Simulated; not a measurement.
## SrZrO3 (model cell, started as cubic perovskite with Zr in the octahedra): a soft mode frozen in

Aim: this structure of SrZrO3 (model cell, started as cubic perovskite with Zr in the octahedra) is to be tested for unstable modes, and one is followed downhill.

Program: an electronic-structure code. Level of theory: DFT PBEsol, scalar-relativistic, plane waves, PAW; PAW set soft_1. Results are calculated unless marked as measured.

The structure was built from a prototype and need not be the compound's stable phase.

## 1. Starting point

Symmetry: Pm-3m, No. 221, cubic system. Conventional cell: a = 4.130 Å, b = 4.130 Å, c = 4.130 Å, α = 90.00°, β = 90.00°, γ = 90.00°. Nearest to Sr lie 12 O at 2.92 Å. Zr has 6 O at 2.06 Å nearest. Nearest to O lie 2 Zr at 2.06 Å and 4 Sr at 2.92 Å. Farther neighbours and most contacts between anions are not listed.

## 2. Response at finite wavevector

The cell comes from relaxations at this level that are not shown. Stability and thermal properties need the whole zone. Linear response on a 4×4×4 q mesh gives force constants as far as a supercell of that size would, and the tensors from the zone-centre run are typed in so that the long-range dipole term is interpolated apart.

The input, input.yaml:

```yaml
crystal:
  lattice:
    - [4.1298466918, 0.0, 0.0]
    - [0.0, 4.1298466918, 0.0]
    - [0.0, 0.0, 4.1298466918]
  atoms:
    - { symbol: Sr, position: [0.0, 0.0, 0.0] }
    - { symbol: Zr, position: [0.5, 0.5, 0.5] }
    - { symbol: O, position: [0.5, 0.5, 0.0] }
    - { symbol: O, position: [0.5, 0.0, 0.5] }
    - { symbol: O, position: [0.0, 0.5, 0.5] }
kpoints:
  mp_grid: { grid: [8, 8, 8] }
hamiltonian:
  xc: pbesol
  pseudopotentials: { kind: paw, paw: { folder: soft_1 }, xc_functional: pbe }
scf:
  occupations: { method: fixed }
output:
  eigenvalues: true
phonons:
  method: dfpt
  qmesh: [4, 4, 4]
  temperatures: { t_max: 1000, t_step: 50 }
  qpath:
    path:
      - [[0.0, 0.0, 0.0], [0.0, 0.5, 0.0], [0.5, 0.5, 0.0], [0.0, 0.0, 0.0], [0.5, 0.5, 0.5], [0.0, 0.5, 0.0]]
      - [[0.5, 0.5, 0.5], [0.5, 0.5, 0.0]]
    npoints: 10
  non_analytic_term:
    high_frequency_dielectric_tensor: [[4.6311, 0.0, 0.0], [0.0, 4.6311, 0.0], [0.0, 0.0, 4.6311]]
    born_effective_charges:
      - { species: Sr, tensor: [[2.5774, 0.0, 0.0], [0.0, 2.5774, 0.0], [0.0, 0.0, 2.5774]] }
      - { species: Zr, tensor: [[6.0041, 0.0, 0.0], [0.0, 6.0041, 0.0], [0.0, 0.0, 6.0041]] }
      - { species: O, tensor: [[-1.8583, 0.0, 0.0], [0.0, -1.8583, 0.0], [0.0, 0.0, -4.8648]] }
      - { species: O, tensor: [[-1.8583, 0.0, 0.0], [0.0, -4.8648, 0.0], [0.0, 0.0, -1.8583]] }
      - { species: O, tensor: [[-4.8648, 0.0, 0.0], [0.0, -1.8583, 0.0], [0.0, 0.0, -1.8583]] }
    source: "zone-centre run at this cell"
```

Command:

```
dft run input.yaml --threads 4 --pin off --max-ram 16384MiB --backend cpu --events-out ev --progress --plain --runs-dir out
```

Numbers of over 12 decimals in the logs are rounded to 6 here.

Output:

```text
Engine: dft, aarch64-unknown-linux-gnu
Pseudopotentials: kind: paw
Pseudopotential: Sr, paw, valence charge 10, recommended cutoff 420 eV (normal), soft_1/Sr.paw
Pseudopotential: Zr, paw, valence charge 12, recommended cutoff 420 eV (normal), soft_1/Zr.paw
Pseudopotential: O, paw, valence charge 6, recommended cutoff 420 eV (normal), soft_1/O.paw
Functional definition: PBEsol
  exchange = pbesol_x
  correlation = pbesol_c
Crystal: 5 atoms, lattice volume = 70.437 Å³
Basis set: ecut = 420 eV, 1357 PW (Γ), exchange–correlation on 60×60×60 points (8 copies of the dense FFT grid, shifted against one another)
Bands: 25, of which v1, the nominal top of the filled ones, is band 20 counted from 1 (19 counted from 0)
Symmetry: 48 space group operations
k-points: 35 of 512
Non-local potential: Sr, projectors of the file, l = 0: 3, l = 1: 2, l = 2: 2
Non-local potential: Zr, projectors of the file, l = 0: 3, l = 1: 2, l = 2: 2, l = 3: 1
Non-local potential: O, projectors of the file, l = 0: 2, l = 1: 2, l = 2: 1
PAW form: soft (Blöchl's): semilocal exchange-correlation on the pseudo side does not see the compensation charge
PAW frozen core: Sr, regenerated for the run's functional, and the local potential with it (the file was generated under x = pbe(κ = 0.804, μ = 0.219515), c = pbe(β = 0.066725))
PAW frozen core: Zr, regenerated for the run's functional, and the local potential with it (the file was generated under x = pbe(κ = 0.804, μ = 0.219515), c = pbe(β = 0.066725))
PAW frozen core: O, regenerated for the run's functional, and the local potential with it (the file was generated under x = pbe(κ = 0.804, μ = 0.219515), c = pbe(β = 0.066725))
PAW one-centre angular grid: Sr, 110 points (default); XC on 64 Gauss nodes
PAW one-centre angular grid: Zr, 590 points (default); XC on 64 Gauss nodes
PAW one-centre angular grid: O, 110 points (default); XC on 64 Gauss nodes
Initial density: superposition of atomic densities (chi_scale 0.1, normalization cell, long waves kept (reshape's long-wave potential 0.00 eV rms))
Initial wavefunctions: pseudopotential atomic-orbital guess
Functional: x = pbesol(κ = 0.804, μ = 0.123457), c = pbesol(β = 0.046)
SCF iter   1: F=—  HF=-9312.569570 eV  |F-HF|=—  |Δ(HF+E_count)|=         —  Δρ=5.72e-2  dr2=1.54e0  ethr=3.10e-3  ⟨swp⟩=5.6  Hψ=4092  notcnv=0  defer=76
preconditioner: auto → Resta (q_TF=auto, 2.483 Å⁻¹)  ε∞=3.7  [insulator: Δε(μ)=2.670 eV  Ē_g=16.218 eV  n_scr=18 (ndim 8)  ℏωp=26.5 eV  f_vac=0.000  ε∞_Penn≈3.7]
SCF iter   2: F=—  HF=-9312.370894 eV  |F-HF|=—  |Δ(HF+E_count)|=   1.99e-1  Δρ=2.55e-2  dr2=4.20e-1  ethr=3.10e-3  ⟨swp⟩=3.1  Hψ=1828  notcnv=0  defer=84
SCF iter   3: F=—  HF=-9312.351373 eV  |F-HF|=—  |Δ(HF+E_count)|=   1.95e-2  Δρ=1.37e-2  dr2=8.99e-2  ethr=1.05e-3  ⟨swp⟩=2.5  Hψ=1440  notcnv=0  defer=91
SCF iter   4: F=—  HF=-9312.357301 eV  |F-HF|=—  |Δ(HF+E_count)|=   5.93e-3  Δρ=2.67e-3  dr2=3.30e-3  ethr=2.25e-4  ⟨swp⟩=2.6  Hψ=1594  notcnv=0  defer=95
SCF iter   5: F=—  HF=-9312.359463 eV  |F-HF|=—  |Δ(HF+E_count)|=   2.16e-3  Δρ=2.93e-4  dr2=5.13e-5  ethr=8.25e-6  ⟨swp⟩=2.5  Hψ=1611  notcnv=0  defer=97
SCF iter   6: F=—  HF=-9312.359524 eV  |F-HF|=—  |Δ(HF+E_count)|=   6.04e-5  Δρ=7.41e-5  dr2=5.62e-6  ethr=1.28e-7  ⟨swp⟩=2.2  Hψ=1498  notcnv=0  defer=91
SCF iter   7: F=—  HF=-9312.359529 eV  |F-HF|=—  |Δ(HF+E_count)|=   5.62e-6  Δρ=1.77e-5  dr2=2.63e-7  ethr=1.41e-8  ⟨swp⟩=2.2  Hψ=1342  notcnv=0  defer=82
SCF iter   8: F=—  HF=-9312.359530 eV  |F-HF|=—  |Δ(HF+E_count)|=   5.54e-7  Δρ=2.40e-6  dr2=2.84e-9  ethr=6.58e-10  ⟨swp⟩=2.2  Hψ=1428  notcnv=0  defer=68
SCF iter   9: F=—  HF=-9312.359530 eV  |F-HF|=—  |Δ(HF+E_count)|=   2.72e-9  Δρ=4.13e-7  dr2=1.05e-10  ethr=7.09e-12  ⟨swp⟩=2.3  Hψ=1555  notcnv=0  defer=68
SCF iter  10: F=-9312.359530 eV  HF=-9312.359530 eV  |F-HF|=1.82e-12  |Δ(HF+E_count)|=  3.09e-11  Δρ=5.50e-8  dr2=1.35e-12  ethr=1.00e-12  ⟨swp⟩=15.5  Hψ=6608  notcnv=0
SCF 1 converged in 10 iterations: F = -9312.359530 eV  dr2 = 1.35e-12
  greatest PAW one-centre occupation: 0.997 electrons in one spin orbital (limit 2), on the Zr atom at site 1 (counted from 0), in its partial waves of l = 0
NSCF: frozen V_eff on 35 k-points
NSCF: frozen V_eff on 125 k-points
DFPT response loops at q = (0, 0, 0) (fractional): preconditioner auto → none (the input reference at scf.mixing.eps_inf says where Resta's filter doesn't serve); β = 0.50; Broyden in place of MSR1
NSCF: frozen V_eff on 400 k-points
DFPT response loops at q = (0, 0, 0.25) (fractional): preconditioner auto → Resta (q_TF=auto, 2.483 Å⁻¹)  ε∞=4.3 (no band partly filled); β = 1.00, the filter's whole step (`scf.mixing.beta` (0.50) is not read by the response loops at its default; to damp them type it under 1.00, their step now; it binds the ground state too); Broyden in place of MSR1
NSCF: frozen V_eff on 250 k-points
DFPT response loops at q = (0, 0, -0.5) (fractional): mixed as the last ones told, above
NSCF: frozen V_eff on 640 k-points
DFPT response loops at q = (0, 0.25, 0.25) (fractional): mixed as the last ones told, above
NSCF: frozen V_eff on 400 k-points
DFPT response loops at q = (0, 0.25, -0.5) (fractional): mixed as the last ones told, above
NSCF: frozen V_eff on 250 k-points
DFPT response loops at q = (0, -0.5, -0.5) (fractional): mixed as the last ones told, above
NSCF: frozen V_eff on 1024 k-points
DFPT response loops at q = (0.25, 0.25, 0.25) (fractional): preconditioner auto → none (the input reference at scf.mixing.eps_inf says where Resta's filter doesn't serve); β = 0.50; Broyden in place of MSR1
NSCF: frozen V_eff on 640 k-points
DFPT response loops at q = (0.25, 0.25, -0.5) (fractional): preconditioner auto → Resta (q_TF=auto, 2.483 Å⁻¹)  ε∞=4.3 (no band partly filled); β = 1.00, the filter's whole step (`scf.mixing.beta` (0.50) is not read by the response loops at its default; to damp them type it under 1.00, their step now; it binds the ground state too); Broyden in place of MSR1
NSCF: frozen V_eff on 400 k-points
DFPT response loops at q = (0.25, -0.5, -0.5) (fractional): mixed as the last ones told, above
NSCF: frozen V_eff on 250 k-points
DFPT response loops at q = (-0.5, -0.5, -0.5) (fractional): preconditioner auto → none (the input reference at scf.mixing.eps_inf says where Resta's filter doesn't serve); β = 0.50; Broyden in place of MSR1
SCF converged after 10 iterations
Free energy (F): -9312.359530 eV
Harris-Foulkes:  -9312.359530 eV  (|F-HF|=1.82e-12)
Internal energy: -9312.359530 eV  (E = F + TS)
E sigma→0 (E₀):  -9312.359530 eV
Fermi energy:    9.033473 eV
--- Per-component energies (eV) ---
  E_band       = -169.887649
  E_kinetic    = 1056.531374
  E_local      = -2266.153362  (includes V_loc(G=0)·N_el)
  E_nonlocal   = 465.341637
  E_hartree    = 727.745161
  E_xc         = -542.580185
  E_vxc        = -613.924485  (∫ρ·V_xc dr)
  E_paw        = -6019.765130  (= ΣΔE_a)
  E_vpaw       = -267.175417  (= ΣTr[D̂ρ^β])
  E_aug_tail   = 0.002301  (compensation charges beyond the density's cutoff)
  E_ewald      = -2733.887259
  E_core_change = 0.405933  (= ΣΔE_core)
  E_smearing   = -0.000000  (= −TS)
  E_closure    = 0.000000  (closes the sum)
  Σ components = -9312.359530   (vs F -9312.359530, Δ=0.00e0)
--- Band table (eV; the first three rows and the last of 35) ---
  k-point 0: bands = [... 16 lower, 8.0039, 8.7720, 8.7720, 8.7720, 12.3463, 12.3463, 12.3463, 13.5476, ... 1 higher]
  k-point 1: bands = [... 16 lower, 7.8931, 8.2608, 8.7316, 8.7316, 12.4022, 12.7166, 12.7166, 13.8837, ... 1 higher]
  k-point 2: bands = [... 16 lower, 7.5184, 7.6487, 8.6749, 8.6749, 12.5489, 13.5882, 13.5882, 14.5580, ... 1 higher]
  k-point 34: bands = [... 16 lower, 5.5257, 9.0335, 9.0335, 9.0335, 15.1527, 15.1527, 15.1527, 16.4013, ... 1 higher]
--- Phonons (Γ-DFPT): 4 representative perturbations + reference (Σ response iterations 12) ---
  ASR residual: 1.432e-4 → 0.000e0 eV/Å²; symmetrization residual: 3.539e-6 eV/Å²
  ASR residual per site (eV/Å²): 1.43e-4 9.54e-5 8.52e-6 8.52e-6 8.52e-6
  Γ frequencies (cm⁻¹): -85.23 -85.23 -85.23 0.00 0.00 0.00 88.16 88.16 88.16 191.57 191.57 191.57 565.36 565.36 565.36
--- Phonons (arbitrary-q DFPT): 10 irreducible q on the 4×4×4 mesh ---
  q = [0.0000, 0.0000, 0.0000] (star 1, of the zone-centre solve; hermiticity 4.30e-7, symmetrization 1.31e-13): -85.23 -85.23 -85.23 0.00 0.00 0.00 88.16 88.16 88.16 191.57 191.57 191.57 565.36 565.36 565.36
  q = [0.0000, 0.0000, 0.2500] (star 6, 9 solved perturbations in 1560 linear systems a pass and spin channel, the states on 200 of 512 k-point pairs; hermiticity 2.25e-7, symmetrization 3.14e-14): -52.56 -52.56 48.22 48.22 112.58 122.35 146.43 146.43 171.10 197.92 197.92 373.92 561.50 561.50 771.99
  q = [0.0000, 0.0000, -0.5000] (star 3, 9 solved perturbations in 975 linear systems a pass and spin channel, the states on 125 of 512 k-point pairs; hermiticity 1.99e-7, symmetrization 3.16e-14): 30.71 30.71 56.56 56.56 138.10 146.28 162.51 162.51 209.82 226.49 226.49 407.61 557.25 557.25 779.25
  q = [0.0000, 0.2500, 0.2500] (star 12, 9 solved perturbations in 2460 linear systems a pass and spin channel, the states on 320 of 512 k-point pairs; hermiticity 2.69e-7, symmetrization 1.94e-14): -87.77 -39.38 10.00 72.88 108.41 138.79 160.29 175.50 199.61 245.05 283.61 374.70 557.71 594.31 792.99
  q = [0.0000, 0.2500, -0.5000] (star 12, 15 solved perturbations on 200 of 512 k-point pairs; hermiticity 2.01e-7, symmetrization 9.04e-15): -106.77 -8.90 31.55 46.87 121.82 149.25 184.78 188.00 226.26 288.84 308.04 396.36 553.53 599.05 803.87
  q = [0.0000, -0.5000, -0.5000] (star 3, 9 solved perturbations in 975 linear systems a pass and spin channel, the states on 125 of 512 k-point pairs; hermiticity 1.91e-7, symmetrization 1.89e-14): -171.50 -53.70 -53.70 58.62 135.82 179.97 179.97 226.07 226.07 356.69 356.69 372.49 549.43 612.54 821.64
  q = [0.2500, 0.2500, 0.2500] (star 8, 4 solved perturbations in 1376 linear systems a pass and spin channel, the states on 512 of 512 k-point pairs; hermiticity 2.02e-7, symmetrization 4.08e-14): -97.77 -73.10 -73.10 54.03 54.03 72.18 224.62 235.12 235.12 294.82 294.82 371.70 589.79 589.79 811.82
  q = [0.2500, 0.2500, -0.5000] (star 12, 9 solved perturbations in 2460 linear systems a pass and spin channel, the states on 320 of 512 k-point pairs; hermiticity 1.87e-7, symmetrization 4.49e-14): -125.11 -90.98 -69.31 44.51 46.26 75.33 227.75 244.50 293.73 313.06 314.71 385.35 585.17 599.11 823.36
  q = [0.2500, -0.5000, -0.5000] (star 6, 9 solved perturbations in 1560 linear systems a pass and spin channel, the states on 200 of 512 k-point pairs; hermiticity 1.69e-7, symmetrization 6.84e-15): -177.15 -112.74 -112.74 56.65 56.65 58.90 241.33 293.71 293.71 353.15 353.15 362.42 586.18 607.27 837.78
  q = [-0.5000, -0.5000, -0.5000] (star 1, 4 solved perturbations in 350 linear systems a pass and spin channel, the states on 125 of 512 k-point pairs; hermiticity 8.18e-8, symmetrization 3.48e-14): -182.74 -182.74 -182.74 55.62 55.62 55.62 317.63 317.63 317.63 351.93 351.93 351.93 601.90 601.90 850.54
  sum rule: each row above includes the acoustic sum rule's correction from the zone centre's row sums; it moved no ω² by more than (0.67 cm⁻¹)²
  mesh force constants: q→R imaginary residual 1.35e-18; ASR residual 1.432e-4 → 0.000e0 eV/Å²; symmetrization residual 2.132e-14 eV/Å²
  interpolated dispersion: 63 rows × 15 modes
  density of states and harmonic sums: on the 16×16×16 q-mesh, interpolated from the force constants of a 4×4×4 supercell (with the dipole–dipole term of supplied tensors)
  largest difference from the sums on the solved wave vectors: F 2.67e-3 eV, S 1.34e-5 and C_V 9.10e-6 eV/K
  zero-point energy: 0.238334 eV/cell   skipped modes (ω ≤ 0): 386, of them read as no rigid motion or as one in doubt: 383 (2.330e0 modes/cell left out, lowest -182.74 cm⁻¹)   left out of the sums: 1.55e-1 of the cell's modes: C_V's classical limit lies that fraction below 3 k_B per atom; for a crystal, a wire or a layer, F and S can be off by more, and a phonons.interpolated_qmesh denser along its periods is the remedy for the sampling
```

Elapsed: 12 min, on 4 threads of Arm Neoverse V1, shared host; peak memory 2.2 GiB.

Reading the cycles: dr2 is the Hartree energy of the density residual (eV), the measure of convergence; HF is the Harris–Foulkes estimate of the energy, which meets the free energy F at convergence.

This step gave:

```yaml
gap_on_the_k_mesh: 3.313 eV
volume_per_atom: 14.09 Å³
sum_rule_residual_before_enforcement: 1.43e-4 eV/Å²
lowest_frequency_on_the_path: -182.7 cm⁻¹
point_group: m-3m
highest_frequency_on_the_path_or_at_a_solved_wavevector: 850.5 cm⁻¹
highest_optical_mode_at_the_zone_centre_no_lo_to_term: 565.4 cm⁻¹
lowest_optical_zone_centre_mode: -85.23 cm⁻¹
lowest_mode_on_the_q_mesh_acoustic_modes_at_gamma_apart: -182.7 cm⁻¹
```

Frequencies (cm⁻¹) solved at each irreducible wavevector; negative means imaginary. Frequencies by wavevector, by row:

```csv
q in reciprocal lattice units,star,mode 1,mode 2,mode 3,mode 4,mode 13,mode 14,mode 15
0 0 0,1,-85.2,-85.2,-85.2,0,565.4,565.4,565.4
0 0 0.25,6,-52.6,-52.6,48.2,48.2,561.5,561.5,772
0 0 -0.5,3,30.7,30.7,56.6,56.6,557.2,557.2,779.2
0 0.25 0.25,12,-87.8,-39.4,10,72.9,557.7,594.3,793
0 0.25 -0.5,12,-106.8,-8.9,31.6,46.9,553.5,599,803.9
0 -0.5 -0.5,3,-171.5,-53.7,-53.7,58.6,549.4,612.5,821.6
0.25 0.25 0.25,8,-97.8,-73.1,-73.1,54,589.8,589.8,811.8
0.25 0.25 -0.5,12,-125.1,-91,-69.3,44.5,585.2,599.1,823.4
0.25 -0.5 -0.5,6,-177.2,-112.7,-112.7,56.6,586.2,607.3,837.8
-0.5 -0.5 -0.5,1,-182.7,-182.7,-182.7,55.6,601.9,601.9,850.5
```

Interpolated from a 4×4×4 q mesh, with the LO-TO term (at Γ the limit along the path; where Γ stands inside the path, tables give the limit on arrival). The phonon branches at the labelled points (cm⁻¹):

```csv
point,branch 1,branch 2,branch 3,branch 4,branch 12,branch 13,branch 14,branch 15
Γ,-85,-85,0,0,343,565,565,760
halfway,-53,-53,48,48,374,562,562,772
X,31,31,57,57,408,557,557,779
halfway,-107,-9,32,47,396,554,599,804
M,-172,-54,-54,59,372,549,612,822
halfway,-88,-39,10,73,375,558,594,793
Γ,-85,-85,0,0,343,565,565,760
halfway,-98,-73,-73,54,372,590,590,812
R,-183,-183,-183,56,352,602,602,850
halfway,-125,-91,-69,44,385,585,599,823
X,31,31,57,57,408,557,557,779
jump to R,-183,-183,-183,56,352,602,602,850
halfway,-177,-113,-113,57,362,586,607,838
M,-172,-54,-54,59,372,549,612,822
```

Symmetry leaves 10 wavevectors to solve. The lowest mode among them, the acoustic zeros apart, lies at q = (-0.5, -0.5, -0.5) and is imaginary, 182.7i cm⁻¹, so the energy falls along it.

## 3. The mode frozen in, largest atomic shift 0 Å

The mode followed lies at q = (-0.5, -0.5, -0.5) with frequency 182.7i cm⁻¹ and is 3-fold degenerate, the softest among the wavevectors solved. At small amplitude the distorted cell has space group no. 167 by a symmetry search on the positions. The undistorted cell that holds it gives the zero of energy on the same k mesh.

System of this step: SrZrO3 (model cell, started as cubic perovskite with Zr in the octahedra). It takes space group Pm-3m (No. 221, cubic). The conventional cell has a = 4.130 Å, b = 4.130 Å, c = 4.130 Å, α = 90.00°, β = 90.00°, γ = 90.00°. Nearest to Sr lie 12 O at 2.92 Å. Nearest to Zr lie 6 O at 2.06 Å. Nearest to O lie 2 Zr at 2.06 Å and 4 Sr at 2.92 Å. Farther neighbours and most contacts between anions are not listed.

The input, input.yaml:

```yaml
crystal:
  lattice:
    - [4.1298466918, 4.1298466918, 0.0]
    - [4.1298466918, 0.0, 4.1298466918]
    - [4.1298466918, 0.0, -4.1298466918]
  atoms:
    - { symbol: Sr, position: [0.0, 0.5, 0.5] }
    - { symbol: Sr, position: [0.0, 0.0, 1.0] }
    - { symbol: Zr, position: [0.5, 0.25, 0.75] }
    - { symbol: Zr, position: [0.5, 0.75, 0.25] }
    - { symbol: O, position: [0.5, 0.5, 0.5] }
    - { symbol: O, position: [0.5, 0.0, 0.0] }
    - { symbol: O, position: [0.0, 0.5, 0.0] }
    - { symbol: O, position: [0.0, 0.0, 0.5] }
    - { symbol: O, position: [0.5, 0.5, 0.0] }
    - { symbol: O, position: [0.5, 0.0, 0.5] }
kpoints:
  mp_grid: { grid: [6, 6, 6] }
hamiltonian:
  xc: pbesol
  pseudopotentials: { kind: paw, paw: { folder: soft_1 }, xc_functional: pbe }
scf:
  occupations: { method: gaussian, width: 0.02 }
output:
  forces: true
  stress: true
  eigenvalues: true
```

Output:

```text
[...]
Crystal: 10 atoms, lattice volume = 140.874 Å³
Basis set: ecut = 420 eV, 2733 PW (Γ), exchange–correlation on 80×80×80 points (8 copies of the dense FFT grid, shifted against one another)
Bands: 50, of which v1, the nominal top of the filled ones, is band 40 counted from 1 (39 counted from 0)
Symmetry: 96 space group operations
[...]
k-points: 16 of 216
[...]
k-point 0: bands = [... 36 lower, 8.7720, 9.0335, 9.0335, 9.0335, 12.3464, 12.3464, 12.3464, 13.5477, ... 5 higher]
  k-point 1: bands = [... 36 lower, 8.5288, 8.8660, 8.8660, 8.9566, 12.6645, 12.6951, 12.6951, 13.9869, ... 5 higher]
  k-point 2: bands = [... 36 lower, 8.2401, 8.5041, 8.5041, 8.7529, 13.4070, 13.4070, 13.4799, 14.8630, ... 5 higher]
  k-point 15: bands = [... 36 lower, 8.0976, 8.3773, 8.5116, 8.7628, 13.3572, 14.4383, 14.9491, 14.9663, ... 5 higher]
[key lines of the parts left out:]
SCF converged after 8 iterations
Free energy (F): -18624.719160 eV
Fermi energy:    10.689932 eV
P = ⅓ Tr σ = 0.0050 GPa (0.050 kbar)
```

Run time: 2.3 s. Hardware: 4 threads; peak memory 0.51 GiB; 8.2 s of CPU time.

This step gave:

```
pressure                         : 0.005029 GPa
energy from the undistorted cell : 0 meV/atom
```

At this level the gap is 3.31 eV on the k-mesh of the self-consistent run, which can miss the band edges.

(Continued in part 2 of 3.)

[Logs are printed without paths, hosts, clocks, repeated set-up lines and the standing remarks that a program may print on its own settings, such as how far it seeks lower states.]

[Hosts, paths, dates, database ids (printed as entryN), source tags and the programs' standing remarks are cut or masked in the printed files.]
